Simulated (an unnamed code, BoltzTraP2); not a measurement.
# Band extrema and thermoelectric coefficients of KRbF2 (invented, alpha-NaFeO2 type), part 4 of 4

How do electrons and holes move in KRbF2 (invented, alpha-NaFeO2 type)? Find the band edges, their curvature and the transport coefficients against doping.

unnamed code; DFT PBE, scalar-relativistic, plane waves, PAW.

So far, gap on the ground-state mesh (eV): step 2 (a first look on a coarse mesh) 5.80; step 3 (relaxing the structure) 5.72; step 4 (tight relaxation) 5.72; step 8 (curvature at the band edges) 5.72.

### Step 10. BoltzTraP2

BoltzTraP2 reads the same dense bands, as an independent check.

This step: DFT PBE, scalar-relativistic, plane waves, PAW; rigid bands, constant relaxation time (BoltzTraP2 26.3.1).

Run with:

```
> btp2 -vv -n 2 interpolate -m 5 -e -0.18 -E 0.18 boltztrap.boltztrap
> btp2 -vv -n 2 integrate interpolation.bt2 250:800:250
```

Numbers of over 12 decimals in the logs are rounded to 6 here.

The log of the run:

```text
[... loader messages cut ...]
INFO    │ successfully loaded a VASP calculation
INFO    │ Fermi energy: 0.157389
INFO    │ Number of independent second-order linear response tensors: 2
INFO    │ Nvalence (before BANDANA) = 32.0
INFO    │ BANDANA output
INFO    │ 10 0.027231 0.038090 True
INFO    │ 11 0.036496 0.043141 True
INFO    │ 12 0.040337 0.045837 True
INFO    │ 13 0.043534 0.051880 True
INFO    │ 14 0.046172 0.051880 True
INFO    │ 15 0.046172 0.052300 True
INFO    │ 16 0.262478 0.381085 True
INFO    │ 17 0.324814 0.389779 True
INFO    │ Nvalence (after BANDANA chops off low and high lying bands) = 12.0
INFO    │ there are 580 irreducible k points in the input
INFO    │ 2900 irreducible k points have been requested
INFO    │ 12 unique rotations
INFO    │ 34800 total k points in the sphere
INFO    │ 3056 irreducible k points have been generated
INFO    │ the interpolation took 1.41 s
INFO    │ about to save the results to <dir>
INFO    │ saving the results took 0.198 s
INFO    │ successfully loaded a BT2 calculation
INFO    │ Fermi energy: 0.157389
INFO    │ sucessfully loaded interpolation.bt2
INFO    │ rebuilding the bands took 2.06 s
INFO    │ computing the DOS took 0.904 s
INFO    │ smoothing the DOS took 0.000873 s
INFO    │ Temperatures: [250. 500. 750.]
INFO    │ Fermi level from DFT: 0.157389
INFO    │ Refined Fermi level: 0.157354
INFO    │ Intrinsic chemical potential for each T: [0.15735387 0.15735387 0.15735387]
INFO    │ Chemical potentials: [0.04919505 0.04959052 0.04998598 0.05038144 0.0507769  0.05117236
INFO    │  ...
INFO    │ computing the FD moments took 0.43 s
INFO    │ trace output file: interpolation.trace
INFO    │ conductivity/seebeck output file: interpolation.condtens
INFO    │ Hall coefficient output file: interpolation.halltens
INFO    │ JSON output file: interpolation.btj
```

Run time: 9.2 s. Hardware: 2 threads of Intel Xeon Platinum 8259CL at 2.50GHz (Skylake/Cascade Lake), shared host; peak memory 0.84 GiB.

Resolved: 1.6 or more steps of the interpolation mesh to the thermal or Fermi wavevector, and some 400 points in the thermal shell; interpolated between the rows of .condtens and .halltens to the stated doping; y agrees with x. Transport, by row:

```
T (K)  doping (cm^-3, + holes)  mu - E_VBM (eV)  S x (uV/K)  S z (uV/K)  sigma/tau x (1/(Ω m s))  sigma/tau z (1/(Ω m s))  kappa_e/tau x (W/(m K s))  kappa_e/tau z (W/(m K s))  R_H xyz, B along z (cm³/C)  resolved by the mesh
  250                 -1.00e21            6.366       -12.9       -13.5                  4.71e19                  4.45e19                    2.74e14                    2.66e14                    -0.00614                   yes
  250                 -3.00e20            6.023         -31       -28.3                  1.52e19                  1.46e19                    9.30e13                    8.95e13                     -0.0209                   yes
  250                 -1.00e20            5.867       -61.8       -60.5                  5.22e18                  5.04e18                    3.08e13                    2.96e13                     -0.0636                   yes
  250                 -3.00e19             5.78      -118.8      -116.6                  1.63e18                  1.58e18                    8.39e12                    8.24e12                      -0.207                    no
  250                 -1.00e19            5.737      -196.7      -193.2                  5.47e17                  5.40e17                    2.63e12                    2.58e12                      -0.623                    no
  250                 -1.00e18            5.678      -386.4      -382.8                  5.44e16                  5.43e16                    2.53e11                    2.48e11                       -6.28                    no
  250                  1.00e18            0.174       917.9       921.7                  4.20e15                  3.95e15                    1.15e10                    1.13e10                        2.17                   yes
  250                  1.00e19           0.1244       719.6       723.4                  4.20e16                  3.95e16                    1.15e11                    1.13e11                       0.217                   yes
  250                  3.00e19           0.1007         625       628.8                  1.26e17                  1.19e17                    3.46e11                    3.40e11                      0.0725                   yes
  250                  1.00e20           0.0746       521.3       525.1                  4.19e17                  3.95e17                    1.15e12                    1.13e12                      0.0218                   yes
  250                  3.00e20           0.0507       426.7       430.6                  1.25e18                  1.18e18                    3.45e12                    3.40e12                     0.00728                   yes
  250                  1.00e21           0.0238       323.4       327.4                  4.13e18                  3.90e18                    1.14e13                    1.12e13                      0.0022                   yes
  500                 -1.00e21            6.363       -27.4       -26.5                  4.62e19                  4.41e19                    5.56e14                    5.29e14                    -0.00624                   yes
  500                 -3.00e20            6.018       -57.9       -57.7                  1.52e19                  1.46e19                    1.75e14                    1.68e14                     -0.0208                   yes
  500                 -1.00e20            5.857      -110.7      -110.5                  5.25e18                  5.05e18                    5.59e13                    5.38e13                     -0.0627                   yes
  500                 -3.00e19            5.758      -191.7      -190.8                  1.60e18                  1.55e18                    1.57e13                    1.53e13                      -0.209                   yes
  500                 -1.00e19            5.696      -279.3      -277.6                  5.37e17                  5.22e17                    5.06e12                    4.94e12                      -0.625                   yes
  500                 -1.00e18             5.59      -474.4      -472.4                  5.38e16                  5.25e16                    4.96e11                    4.86e11                       -6.25                   yes
  500                  1.00e18           0.4002       962.2       966.8                  2.91e15                  2.84e15                    1.04e10                    1.08e10                        4.05                   yes
  500                  1.00e19           0.3009       763.9       768.5                  2.91e16                  2.84e16                    1.05e11                    1.09e11                       0.406                   yes
  500                  3.00e19           0.2536       669.2       673.8                  8.72e16                  8.50e16                    3.16e11                    3.27e11                       0.135                   yes
  500                  1.00e20           0.2016       565.4       570.1                  2.90e17                  2.83e17                    1.05e12                    1.09e12                      0.0406                   yes
  500                  3.00e20           0.1541       470.7       475.3                  8.69e17                  8.48e17                    3.16e12                    3.27e12                      0.0136                   yes
  500                  1.00e21           0.1013       366.7       371.4                  2.87e18                  2.80e18                    1.05e13                    1.09e13                     0.00414                   yes
  750                 -1.00e21            6.359       -41.3       -39.9                  4.60e19                  4.38e19                    8.16e14                    7.70e14                    -0.00624                   yes
  750                 -3.00e20             6.01       -84.7       -84.4                  1.51e19                  1.45e19                    2.48e14                    2.38e14                     -0.0208                   yes
  750                 -1.00e20            5.839      -150.2      -149.9                  5.20e18                  5.01e18                    7.87e13                    7.57e13                     -0.0625                   yes
  750                 -3.00e19            5.722      -240.5      -239.8                  1.58e18                  1.52e18                    2.26e13                    2.19e13                      -0.209                   yes
  750                 -1.00e19            5.639      -330.9        -330                  5.29e17                  5.12e17                    7.42e12                    7.19e12                      -0.626                   yes
  750                 -1.00e18            5.485      -527.4      -526.3                  5.30e16                  5.13e16                    7.34e11                    7.13e11                       -6.26                   yes
  750                  1.00e18           0.6353       980.3       984.8                  2.25e15                  2.24e15                    1.02e10                    1.06e10                        6.05                   yes
  750                  1.00e19           0.4865       781.9       786.5                  2.25e16                  2.24e16                    1.02e11                    1.07e11                       0.605                   yes
  750                  3.00e19           0.4154       687.2       691.8                  6.75e16                  6.73e16                    3.07e11                    3.21e11                       0.202                   yes
  750                  1.00e20           0.3375       583.5         588                  2.25e17                  2.24e17                    1.02e12                    1.07e12                      0.0605                   yes
  750                  3.00e20           0.2663       488.7       493.2                  6.74e17                  6.72e17                    3.07e12                    3.21e12                      0.0203                   yes
  750                  1.00e21           0.1876       384.6       389.1                  2.23e18                  2.22e18                    1.02e13                    1.07e13                     0.00615                   yes
```

### Step 11. Results

| Item | Value |
| --- | --- |
| gap | 5.719 eV, direct |
| valence-band maximum | Γ |
| conduction-band minimum | Γ |
| electron masses (mₑ) | 0.507, 0.507, 0.523 |
| hole masses along [100], from the top branch down (mₑ) | 4.54, 7.46, 1.5 |
| hole masses along [001], from the top branch down (mₑ) | 1.7, 4.49, 4.49 |
| Seebeck coefficient at 300 K, n-type 1e19 cm⁻³ (x, y, z) | -217, -217, -217 µV/K |
| Seebeck coefficient at 300 K, p-type 1e19 cm⁻³ (x, y, z) | 734, 734, 738 µV/K |

What this shows: KRbF2 (invented, alpha-NaFeO2 type) has a direct gap of 5.72 eV at this level, from Γ to Γ, with conductivity masses of 0.51 mₑ (from the curvature) for electrons and 7.5 mₑ (thermal average) for holes. The conduction valley is nearly isotropic. At 1e20 cm⁻³ and 300 K the power factor over τ is larger for holes, by a factor of 4.2; equal relaxation times are assumed, which favours heavy bands. Between 1e17 and 1e18 cm⁻³ the Seebeck coefficient of holes falls by 198 µV/K, the (k/e) ln 10 = 198 µV/K a decade of a non-degenerate gas. At 300 K and 1e18 cm⁻³ the holes give a Lorenz number of 0.99e-8 V²/K², against 1.86e-8 for one parabolic band: bands that are flat along one direction or narrow against kT pull it down (1.49e-8 in two dimensions). Holes this heavy tend to trap themselves as small polarons, for which band transport fails. Holes in wide-gap halides tend to trap themselves and hop, and such crystals are hard to dope, so the p-type rows are formal. Semilocal functionals usually give gaps that are too small, and light masses that are too light along with them. Spin–orbit coupling is left out, which can shift and split bands of the heavier elements. The structure was built on a prototype and is not known to exist; its stability against other structures was not tested. Heavy hole masses rest on level differences of a few meV, which the changing plane-wave count disturbs at this cutoff; they can be off by a quarter.

[Launcher and loader lines and one remark on files are left out of these logs.]

[Logs are printed without paths, hosts, clocks, repeated set-up lines and the standing remarks that a program may print on its own settings, such as how far it seeks lower states.]

[Hosts, paths, dates, database ids (printed as entryN), source tags and the programs' standing remarks are cut or masked in the printed files.]
